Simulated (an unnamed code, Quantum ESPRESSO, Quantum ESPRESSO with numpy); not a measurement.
# CdF2 (invented, CdI2 type): band edges in two programs, part 3 of 4

Aim: do two plane-wave programs agree on the gap, masses and deformation potentials of CdF2 (invented, CdI2 type)?

Quantum ESPRESSO 7.5 and the unnamed code; DFT PBE, scalar-relativistic, plane waves, GBRV ultrasoft pseudopotentials (the session's first sound run).

So far, gap on the ground-state mesh (eV): step 2 (ground state, Quantum ESPRESSO) 3.25. Also hole density-of-states mass at 300 K (m_e): step 5 (transport from the interpolated bands, Quantum ESPRESSO) 18.1.

## 6. Deformation potentials, Quantum ESPRESSO

Levels of different cells share no zero. Differences between bands need none; single edges are taken against the potential at the nuclei.

Numbers from this step:

```
modulus for uniform scaling (Voigt)     : 33.4 GPa
conduction volume potential             : -0.888 eV, from the electrostatic potential at the nuclei
valence volume potential                : -1.111 eV, from the electrostatic potential at the nuclei
longitudinal constants                  : 98.4, 98.4, 7.9 GPa, along x, y and z of the run's Cartesian frame, ions relaxed
effective acoustic potentials           : 1.82, 1.25 eV, electrons and holes, as the scattering model takes them: the volume part, with a shear part where a uniaxial potential or b and d were obtained; below cubic symmetry the r.m.s. over the strain directions that were run, each counted once
bulk modulus                            : 7.8 GPa
volume deformation potential of the gap : 0.223 eV, dE_gap/dlnV
```

Central differences at +-0.01; hydro per unit volume strain; mean over a degenerate set; potential at the nuclei: smooth potential under a Gaussian of 0.2 Å, mean over atoms; neither reference gives absolute potentials. Deformation, by row:

```csv
strain,band,point,kx (Å⁻¹),ky (Å⁻¹),kz (Å⁻¹),"dE/d(strain), from the electrostatic potential at the nuclei (eV)",the same from the deepest semicore band (eV),lowest branch less the mean (eV),highest branch less the mean (eV)
hydro,conduction,Γ,0,0,0,-0.888,-,-,-
hydro,valence,A,0,0,-0.678,-1.111,-,0,0
xx,conduction,Γ,0,0,0,-2.078,-,-,-
xx,valence,A,0,0,-0.678,-1.489,-,-0.886,0.886
zz,conduction,Γ,0,0,0,1.514,-,-,-
zz,valence,A,0,0,-0.678,-0.346,-,0,0
```

One per cent more volume, by uniform scaling, moves the gap of 3.25 eV by +2 meV.

## 7. Zone-centre phonons and dielectric response, Quantum ESPRESSO

The response to fields and displacements at Γ gives ε∞, the Born charges and the optical modes.

This step: DFT PBE, scalar-relativistic, plane waves, GBRV ultrasoft pseudopotentials (Quantum ESPRESSO 7.5).

ph.in

```
phonons
&inputph
   prefix = 'x'
   outdir = './tmp'
   fildyn = 'g.dyn'
   tr2_ph = 1.0d-16
   epsil = .true.
/
0.000000000 0.000000000 0.000000000
```

scf.in

```
&control
   calculation = 'scf'
   prefix = 'x'
   outdir = './tmp'
   pseudo_dir = './pseudo'
   tprnfor = .true.
   tstress = .true.
/
&system
   ibrav = 0
   nat = 3
   ntyp = 2
   ecutwfc = 45.0
   ecutrho = 270.0
   occupations = 'fixed'
   nbnd = 15
/
&electrons
   conv_thr = 1.0d-12
   mixing_beta = 0.7
   electron_maxstep = 100
/
ATOMIC_SPECIES
 Cd    112.4140  Cd.upf
 F      18.9984  F.upf
CELL_PARAMETERS angstrom
     3.546731474    0.000000000    0.000000000
    -1.773365737    3.071559557    0.000000000
     0.000000000    0.000000000    4.636120192
ATOMIC_POSITIONS crystal
 Cd     0.000000000   0.000000000   0.000000000
 F      0.333333333   0.666666667   0.216182014
 F      0.666666667   0.333333333   0.783817986
K_POINTS automatic
 9 9 4 0 0 0
```

Command:

```sh
OMP_NUM_THREADS=1 mpirun -n 4 ph.x -nk 4 -in ph.in > ph.out
```

What it wrote:

```text
[banner, memory and clock lines left out]
Program PHONON v.7.5

     ./tmp/x.save/

     IMPORTANT: XC functional enforced from input :
     Exchange-correlation= PBE
                           (   1   4   3   4   0   0   0)
     Any further DFT definition will be discarded
     Please, verify this is what you really want

     G-vector sticks info

     negative rho (up, down):  2.247E-02 0.000E+00
     Reading collected, re-writing distributed wavefunctions in ./tmp/

     Number and degeneracy of irreps per q-point
       N         xq(1)         xq(2)         xq(3)   N irreps
       1   0.000000000   0.000000000   0.000000000       6
        1   2   1   1   2   2

     Calculation of q =    0.0000000   0.0000000   0.0000000

     phonons

     bravais-lattice index     =            0
     lattice parameter (alat)  =       6.7024  a.u.
     unit-cell volume          =     340.8306 (a.u.)^3
     number of atoms/cell      =            3
     number of atomic types    =            2
     kinetic-energy cut-off    =      45.0000  Ry
     charge density cut-off    =     270.0000  Ry
     convergence threshold     =      1.0E-16
     beta                      =       0.7000
     number of iterations used =            4
     Exchange-correlation= PBE
                           (   1   4   3   4   0   0   0)

     celldm(1)=    6.70235  celldm(2)=    0.00000  celldm(3)=    0.00000
     celldm(4)=    0.00000  celldm(5)=    0.00000  celldm(6)=    0.00000

     crystal axes: (cart. coord. in units of alat)
               a(1) = (  1.0000  0.0000  0.0000 )
               a(2) = ( -0.5000  0.8660  0.0000 )
               a(3) = (  0.0000  0.0000  1.3072 )

     reciprocal axes: (cart. coord. in units 2 pi/alat)
               b(1) = (  1.0000  0.5774 -0.0000 )
               b(2) = (  0.0000  1.1547  0.0000 )
               b(3) = (  0.0000 -0.0000  0.7650 )

     Atoms inside the unit cell:

     Cartesian axes

     site n.  atom      mass           positions (alat units)
        1  Cd    112.4140   tau(    1) = (    0.00000    0.00000    0.00000  )
        2  F      18.9984   tau(    2) = (   -0.00000    0.57735    0.28258  )
        3  F      18.9984   tau(    3) = (    0.50000    0.28868    1.02457  )

     Computing dynamical matrix for
                    q = (   0.0000000   0.0000000   0.0000000 )

     13 Sym.Ops. (with q -> -q+G )

     G cutoff =  307.2263  (  25539 G-vectors)     FFT grid: ( 36, 36, 45)
     G cutoff =  204.8175  (  13867 G-vectors)  smooth grid: ( 30, 30, 40)
     number of k points=    43
                       cart. coord. in units 2pi/alat
        k(    1) = (   0.0000000   0.0000000   0.0000000), wk =   0.0061728
        k(    2) = (   0.0000000   0.0000000   0.1912554), wk =   0.0123457
        k(    3) = (   0.0000000   0.0000000  -0.3825107), wk =   0.0061728
        k(    4) = (   0.0000000   0.1283001   0.0000000), wk =   0.0370370
        k(    5) = (   0.0000000   0.1283001   0.1912554), wk =   0.0370370
        k(    6) = (   0.0000000   0.1283001  -0.3825107), wk =   0.0370370
        k(    7) = (   0.0000000   0.2566001   0.0000000), wk =   0.0370370
        k(    8) = (   0.0000000   0.2566001   0.1912554), wk =   0.0370370
        k(    9) = (   0.0000000   0.2566001  -0.3825107), wk =   0.0370370
        k(   10) = (   0.0000000   0.3849002   0.0000000), wk =   0.0370370
        k(   11) = (   0.0000000   0.3849002   0.1912554), wk =   0.0370370
        k(   12) = (   0.0000000   0.3849002  -0.3825107), wk =   0.0370370
        k(   13) = (   0.0000000   0.5132002   0.0000000), wk =   0.0370370
        k(   14) = (   0.0000000   0.5132002   0.1912554), wk =   0.0370370
        k(   15) = (   0.0000000   0.5132002  -0.3825107), wk =   0.0370370
        k(   16) = (   0.1111111   0.1924501   0.0000000), wk =   0.0370370
[...]
k(   36) = (   0.3333333   0.5773503  -0.3825107), wk =   0.0123457
        k(   37) = (   0.0000000   0.1283001  -0.1912554), wk =   0.0370370
        k(   38) = (   0.0000000   0.2566001  -0.1912554), wk =   0.0370370
        k(   39) = (   0.0000000   0.3849002  -0.1912554), wk =   0.0370370
        k(   40) = (   0.0000000   0.5132002  -0.1912554), wk =   0.0370370
        k(   41) = (  -0.1111111   0.3207501  -0.1912554), wk =   0.0740741
        k(   42) = (  -0.1111111   0.4490502  -0.1912554), wk =   0.0740741
        k(   43) = (  -0.2222222   0.5132002  -0.1912554), wk =   0.0740741

     PseudoPot. # 1 for Cd read from file:
     ./pseudo/Cd.upf
     Pseudo is Ultrasoft + core correction, Zval = 12.0
     Using radial grid of  889 points,  6 beta functions with:
                l(1) =   0
                l(2) =   0
                l(3) =   1
                l(4) =   1
                l(5) =   2
                l(6) =   2
     Q(r) pseudized with  6 coefficients,  rinner =    1.000   1.000   1.000
                                                       1.000   1.000

     PseudoPot. # 2 for F  read from file:
     ./pseudo/F.upf
     Pseudo is Ultrasoft, Zval =  7.0
     Using radial grid of  799 points,  4 beta functions with:
                l(1) =   0
                l(2) =   0
                l(3) =   1
                l(4) =   1
     Q(r) pseudized with  8 coefficients,  rinner =    0.950   0.950   0.950

     Mode symmetry, D_3d (-3m)  point group:

     Electric field:
     Dielectric constant
     Born effective charges as d Force / d E

     Atomic displacements:
     There are    6 irreducible representations

     Representation     1      1 modes -  To be done

     Representation     2      2 modes -  To be done

     Representation     3      1 modes -  To be done

     Representation     4      1 modes -  To be done

     Representation     5      2 modes -  To be done

     Representation     6      2 modes -  To be done

     Alpha used in Ewald sum =   2.6000

     negative rho (up, down):  2.247E-02 0.000E+00

     Electric Fields Calculation

      thresh= 1.000E-02 alpha_mix =  0.700 |ddv_scf|^2 =  3.549E-07

      thresh= 5.957E-05 alpha_mix =  0.700 |ddv_scf|^2 =  3.270E-07

      thresh= 5.718E-05 alpha_mix =  0.700 |ddv_scf|^2 =  3.106E-08

      thresh= 1.762E-05 alpha_mix =  0.700 |ddv_scf|^2 =  1.986E-09

      thresh= 4.456E-06 alpha_mix =  0.700 |ddv_scf|^2 =  2.821E-11

      thresh= 5.311E-07 alpha_mix =  0.700 |ddv_scf|^2 =  8.430E-14

      thresh= 2.903E-08 alpha_mix =  0.700 |ddv_scf|^2 =  7.102E-15

      thresh= 8.427E-09 alpha_mix =  0.700 |ddv_scf|^2 =  6.858E-16

      thresh= 2.619E-09 alpha_mix =  0.700 |ddv_scf|^2 =  3.064E-18

     End of electric fields calculation

          Dielectric constant in cartesian axis

          (       2.608925309       0.000000000       0.000000000 )
          (       0.000000000       2.608925309       0.000000000 )
          (       0.000000000       0.000000000       2.039956792 )

          Effective charges (d Force / dE) in cartesian axis without acoustic sum rule applied (asr)

           atom    1  Cd    Mean Z*:        2.20711
      Ex  (        2.55531       -0.00000        0.00000 )
      Ey  (       -0.00000        2.55531        0.00000 )
      Ez  (       -0.00000       -0.00000        1.51071 )
           atom    2  F     Mean Z*:       -1.10315
      Ex  (       -1.27686       -0.00000       -0.00000 )
      Ey  (       -0.00000       -1.27686       -0.00000 )
      Ez  (        0.00000       -0.00000       -0.75574 )
           atom    3  F     Mean Z*:       -1.10315
      Ex  (       -1.27686        0.00000       -0.00000 )
      Ey  (        0.00000       -1.27686       -0.00000 )
      Ez  (        0.00000        0.00000       -0.75574 )

          Effective charges Sum: Mean:        0.00081
              0.00159       -0.00000       -0.00000
             -0.00000        0.00159       -0.00000
             -0.00000       -0.00000       -0.00076

          Effective charges (d Force / dE) in cartesian axis with asr applied:
           atom    1  Cd    Mean Z*:        2.20684
      E*x (        2.55478       -0.00000        0.00000 )
      E*y (       -0.00000        2.55478        0.00000 )
      E*z (       -0.00000        0.00000        1.51096 )
           atom    2  F     Mean Z*:       -1.10342
      E*x (       -1.27739       -0.00000       -0.00000 )
      E*y (       -0.00000       -1.27739       -0.00000 )
      E*z (        0.00000       -0.00000       -0.75548 )
           atom    3  F     Mean Z*:       -1.10342
      E*x (       -1.27739        0.00000        0.00000 )
      E*y (        0.00000       -1.27739        0.00000 )
      E*z (        0.00000        0.00000       -0.75548 )

     Representation #   1 mode #   1

     Self-consistent Calculation

      thresh= 1.000E-02 alpha_mix =  0.700 |ddv_scf|^2 =  2.023E-05

      thresh= 4.497E-04 alpha_mix =  0.700 |ddv_scf|^2 =  8.302E-07

      thresh= 9.112E-05 alpha_mix =  0.700 |ddv_scf|^2 =  3.100E-07

      thresh= 5.568E-05 alpha_mix =  0.700 |ddv_scf|^2 =  2.255E-09

      thresh= 4.749E-06 alpha_mix =  0.700 |ddv_scf|^2 =  3.563E-10

      thresh= 1.888E-06 alpha_mix =  0.700 |ddv_scf|^2 =  5.118E-12

      thresh= 2.262E-07 alpha_mix =  0.700 |ddv_scf|^2 =  1.307E-13

[...]
End of self-consistent calculation

     Convergence has been achieved

     Representation #   2 modes #   2   3

     Self-consistent Calculation

[...]
End of self-consistent calculation

     Convergence has been achieved

     Representation #   3 mode #   4

     Self-consistent Calculation

[...]
End of self-consistent calculation

     Convergence has been achieved

     Representation #   4 mode #   5

     Self-consistent Calculation

[...]
End of self-consistent calculation

     Convergence has been achieved

     Representation #   5 modes #   6   7

     Self-consistent Calculation

[...]
thresh= 2.081E-09 alpha_mix =  0.700 |ddv_scf|^2 =  2.959E-17

     End of self-consistent calculation

     Convergence has been achieved

     Representation #   6 modes #   8   9

     Self-consistent Calculation

      thresh= 1.000E-02 alpha_mix =  0.700 |ddv_scf|^2 =  2.752E-06

      thresh= 1.659E-04 alpha_mix =  0.700 |ddv_scf|^2 =  1.948E-07

      thresh= 4.414E-05 alpha_mix =  0.700 |ddv_scf|^2 =  6.226E-10

      thresh= 2.495E-06 alpha_mix =  0.700 |ddv_scf|^2 =  6.983E-12

      thresh= 2.643E-07 alpha_mix =  0.700 |ddv_scf|^2 =  2.561E-14

      thresh= 1.600E-08 alpha_mix =  0.700 |ddv_scf|^2 =  1.891E-15

      thresh= 4.348E-09 alpha_mix =  0.700 |ddv_scf|^2 =  1.341E-17

     End of self-consistent calculation

     Convergence has been achieved

     Number of q in the star =    1
     List of q in the star:
          1   0.000000000   0.000000000   0.000000000

          Dielectric constant in cartesian axis

          (       2.608925309       0.000000000       0.000000000 )
          (       0.000000000       2.608925309       0.000000000 )
          (       0.000000000       0.000000000       2.039956792 )

          Effective charges (d Force / dE) in cartesian axis without acoustic sum rule applied (asr)

           atom    1  Cd    Mean Z*:        2.20711
      Ex  (        2.55531       -0.00000        0.00000 )
      Ey  (       -0.00000        2.55531        0.00000 )
      Ez  (       -0.00000       -0.00000        1.51071 )
           atom    2  F     Mean Z*:       -1.10315
      Ex  (       -1.27686       -0.00000       -0.00000 )
      Ey  (       -0.00000       -1.27686       -0.00000 )
      Ez  (        0.00000       -0.00000       -0.75574 )
           atom    3  F     Mean Z*:       -1.10315
      Ex  (       -1.27686        0.00000       -0.00000 )
      Ey  (        0.00000       -1.27686       -0.00000 )
      Ez  (        0.00000        0.00000       -0.75574 )

          Effective charges Sum: Mean:        0.00081
              0.00159       -0.00000       -0.00000
             -0.00000        0.00159       -0.00000
             -0.00000       -0.00000       -0.00076

          Effective charges (d Force / dE) in cartesian axis with asr applied:
           atom    1  Cd    Mean Z*:        2.20684
      E*x (        2.55478       -0.00000        0.00000 )
      E*y (       -0.00000        2.55478        0.00000 )
      E*z (       -0.00000        0.00000        1.51096 )
           atom    2  F     Mean Z*:       -1.10342
      E*x (       -1.27739       -0.00000       -0.00000 )
      E*y (       -0.00000       -1.27739       -0.00000 )
      E*z (        0.00000       -0.00000       -0.75548 )
           atom    3  F     Mean Z*:       -1.10342
      E*x (       -1.27739        0.00000        0.00000 )
      E*y (        0.00000       -1.27739        0.00000 )
      E*z (        0.00000        0.00000       -0.75548 )

     Diagonalizing the dynamical matrix

     q = (    0.000000000   0.000000000   0.000000000 )

 **************************************************************************
     freq (    1) =      -0.065518 [THz] =      -2.185448 [cm-1]
     freq (    2) =      -0.065518 [THz] =      -2.185448 [cm-1]
     freq (    3) =       0.195327 [THz] =       6.515405 [cm-1]
     freq (    4) =       7.034409 [THz] =     234.642623 [cm-1]
     freq (    5) =       7.034409 [THz] =     234.642623 [cm-1]
     freq (    6) =       7.042440 [THz] =     234.910509 [cm-1]
     freq (    7) =       7.752772 [THz] =     258.604645 [cm-1]
     freq (    8) =       7.752772 [THz] =     258.604645 [cm-1]
     freq (    9) =       8.756785 [THz] =     292.094905 [cm-1]
 **************************************************************************

     Mode symmetry, D_3d (-3m)  point group:

     freq (   1-   2) =         -2.2  [cm-1]   --> E_u  L_3'       I
     freq (   3-   3) =          6.5  [cm-1]   --> A_2u L_2'       I
     freq (   4-   5) =        234.6  [cm-1]   --> E_g  L_3        R
     freq (   6-   6) =        234.9  [cm-1]   --> A_2u L_2'       I
     freq (   7-   8) =        258.6  [cm-1]   --> E_u  L_3'       I
     freq (   9-   9) =        292.1  [cm-1]   --> A_1g L_1        R
```

ε∞:

```
2.61 0.00 0.00
0.00 2.61 0.00
0.00 0.00 2.04
```

Born charge (rows field, columns displacement), before the sum rule (e), principal values of the symmetric part by kind of site:

| atom | atoms with these values | low | middle | high | mean |
| --- | --- | --- | --- | --- | --- |
| Cd1 | 1 | 1.51 | 2.56 | 2.56 | 2.21 |
| F2 | 2 | -1.28 | -1.28 | -0.76 | -1.10 |

In full for Cd1:

```
2.56 0.00 0.00
0.00 2.56 0.00
0.00 0.00 1.51
```

Normalised displacements of the dynamical-matrix file; no sum rule. The modes at Γ (shares of kinetic energy by element, %):

```csv
mode,frequency (cm⁻¹),symmetry,Cd %,F %
1,-2.2,E_u L_3' I,75,25
2,-2.2,E_u L_3' I,75,25
3,6.5,A_2u L_2' I,75,25
4,234.6,E_g L_3 R,0,100
5,234.6,E_g L_3 R,0,100
6,234.9,A_2u L_2' I,25,75
7,258.6,E_u L_3' I,25,75
8,258.6,E_u L_3' I,25,75
9,292.1,A_1g L_1 R,0,100
```

Displacements in mode 4 (234.6 cm⁻¹), the largest set to 1:
```
Cd1  0.00  0.00  0.00
F2   0.00  1.00  0.00
F3   0.00 -1.00  0.00
```

Displacements in mode 7 (258.6 cm⁻¹), the largest set to 1:
```
Cd1  0.00 -0.34  0.00
F2   0.00  1.00  0.00
F3   0.00  1.00  0.00
```

The principal values of the ε∞ are 2.04, 2.61 and 2.61. Mean Born charge (rows field, columns displacement), before the sum rule: Cd1 2.21, F2 -1.10 e.

## 8. Modes, infrared intensities and the static constant, Quantum ESPRESSO

The dynamical matrix is diagonalised with the sum rule, and the modes' dipoles give the ionic part of the static constant.

dynmat.in

```
&input
   fildyn = 'g.dyn'
   asr = 'simple'
   fileig = 'dynmat.eig'
   lperm = .true.
/
```

Command:

```sh
dynmat.x -in dynmat.in > dynmat.out
```

What it wrote:

```text
[banner, memory and clock lines left out]
Program DYNMAT v.7.5

     Reading Dynamical Matrix from file g.dyn
     ...Force constants read
     ...epsilon and Z* read
     A direction for q was not specified:TO-LO splitting will be absent

     Polarizability (A^3 units)
     multiply by 0.678845 for Clausius-Mossotti correction
         6.466480    0.000000    0.000000
         0.000000    6.466480    0.000000
         0.000000    0.000000    4.179722

     IR activities are in (D/A)^2/amu units

# mode   [cm-1]    [THz]      IR
    1     -0.00   -0.0000    0.0000
    2      0.00    0.0000    0.0000
    3      0.00    0.0000    0.0000
    4    234.66    7.0351    0.0000
    5    234.66    7.0351    0.0000
    6    234.95    7.0437    1.8548
    7    258.62    7.7533    5.3026
    8    258.62    7.7533    5.3026
    9    292.18    8.7595    0.0000

Electronic dielectric permittivity tensor (relative, adimensional)
         2.608925    0.000000    0.000000
         0.000000    2.608925    0.000000
         0.000000    0.000000    2.039957

 ... with zone-center polar mode contributions
         5.956806    0.000000    0.000000
         0.000000    5.956806   -0.000000
         0.000000   -0.000000    3.458803

00     0.000000   0.000000   )
 ( -0.665642   0.000000    -0.172922   0.000000    -0.000000   0.000000   )
 ( -0.665642   0.000000    -0.172922   0.000000    -0.000000   0.000000   )
     freq (    9) =       8.759469 [THz] =     292.184451 [cm-1]
 (  0.000000   0.000000     0.000000   0.000000     0.000000   0.000000   )
 ( -0.000000   0.000000    -0.000000   0.000000    -0.707107   0.000000   )
 ( -0.000000   0.000000    -0.000000   0.000000     0.707107   0.000000   )
 **************************************************************************
```

Unit eigenvectors of the mass-weighted matrix after the sum rule; no LO-TO term. Modes at Γ, with each element's share of the kinetic energy:

```
mode  frequency (cm⁻¹)     symmetry  Cd %  F %
   1               0.0   E_u L_3' I    75   25
   2               0.0   E_u L_3' I    75   25
   3               0.0  A_2u L_2' I    75   25
   4             234.7    E_g L_3 R     0  100
   5             234.7    E_g L_3 R     0  100
   6             235.0  A_2u L_2' I    25   75
   7             258.6   E_u L_3' I    25   75
   8             258.6   E_u L_3' I    25   75
   9             292.2   A_1g L_1 R     0  100
```

Each mode apart, no LO-TO term. Lines of the infrared spectrum (strongest = 100):

| position (cm⁻¹) | lines merged | label | IR intensity, relative |
| --- | --- | --- | --- |
| 235 | 2 | E_g L_3 R | 0.0 |
| 235 | 1 | A_2u L_2' I | 17 |
| 259 | 2 | E_u L_3' I | 100 |
| 292 | 1 | A_1g L_1 R | 0.0 |

ε₀ (ions relaxed, fixed cell):

```
5.96 0.00 0.00
0.00 5.96 0.00
0.00 0.00 3.46
```

The highest mode in this list at Γ, 292.2 cm⁻¹, is mostly motion of F (100 % of the kinetic energy). The infrared spectrum is led by the line at 259 cm⁻¹ (E_u L_3' I), followed by 235 (A_2u L_2' I).

(Continued in part 4 of 4.)

[Launcher and loader lines and one remark on files are left out of these logs.]

[Logs are printed without paths, hosts, clocks, repeated set-up lines and the standing remarks that a program may print on its own settings, such as how far it seeks lower states.]

[Hosts, paths, dates, database ids (printed as entryN), source tags and the programs' standing remarks are cut or masked in the printed files.]
